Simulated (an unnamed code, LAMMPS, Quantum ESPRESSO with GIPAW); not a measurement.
# What 7Li NMR sees in a model hydrous aluminosilicate glass

The model is a hydrous aluminosilicate glass of 25 atoms, Si3Al4Li2H2O14, relaxed by DFT.

```
atom  surroundings  mean bond (Å)
 Li8         Li[4]          2.069
 Li9         Li[3]          2.043
```

**Question.** What NMR parameters does DFT with PBE give for these sites (GIPAW shieldings, PAW field gradients)?

To turn shieldings into shifts, lines fitted to measured solids are used. 7Li: δ = (88.02 − σ), zero at aqueous Li+, fitted to 7 measured sites in Li2CO3, Li2O, Li2S, Li2Si2O5, Li3PO4, LiF and SrLi2SiO4, with a scatter of 0.56 ppm (standard error over the points kept). Those crystals were relaxed in atoms and cell by the unnamed code on the PAW set used for this model (soft_1). The σ that goes into the line is σ_iso plus the shape term of a spherical sample, 7.2 ppm here. No line is used for 1H: its fit to 5 measured sites scatters by 1.0 ppm, over our bar. Of the shifts, all of 7Li (fitted from -0.65 to 2.8 ppm) lie beyond the fitted range, where the error can exceed the scatter.

σ_iso holds no macroscopic shape term. C_Q is for 7Li.

```
atom  σ_iso (ppm)  span (ppm)  δ_iso (ppm)  C_Q (MHz)   η_Q
 Li8        82.07         7.2        -1.26      0.199  0.41
 Li9        81.92        13.8        -1.11     -0.239  0.33
```

A cell this small, quenched at 100 K/ps, samples local units but gives no reliable shares of them. Strain and the lack of motion tend to raise the couplings of tetrahedral and modifier sites above measured ones. The protons were placed by hand on the quenched network, which was not melted with them. The k mesh (2×2×2, shifted) is coarse and was not converged for this cell. The reference line of 7Li has a scatter of 0.56 ppm.

Measured cost of this study's runs, whether or not they are used above (PBE, Li2Al4Si3H2O14, 25 atoms, k-mesh 2×2×2), on shared hosts:

| program | run | cutoff | hardware | wall time |
| --- | --- | --- | --- | --- |
| unnamed code | SCF and fields at the nuclei | 420 eV | 4 threads of Arm Neoverse V1 | 5.8 s |

Each time is that of one step. Some steps read the files of earlier runs, which need not all be listed here.

[Logs are printed without paths, hosts, clocks, repeated set-up lines and the standing remarks that a program may print on its own settings, such as how far it seeks lower states.]

[Hosts, paths, dates, database ids (printed as entryN), source tags and the programs' standing remarks are cut or masked in the printed files.]

[Where a shifted k mesh is named, it is that of the shielding runs; field gradients and relaxations by the unnamed code can have run on the unshifted mesh.]

[This study's Quantum ESPRESSO runs used a patched development version (8.0dev).]
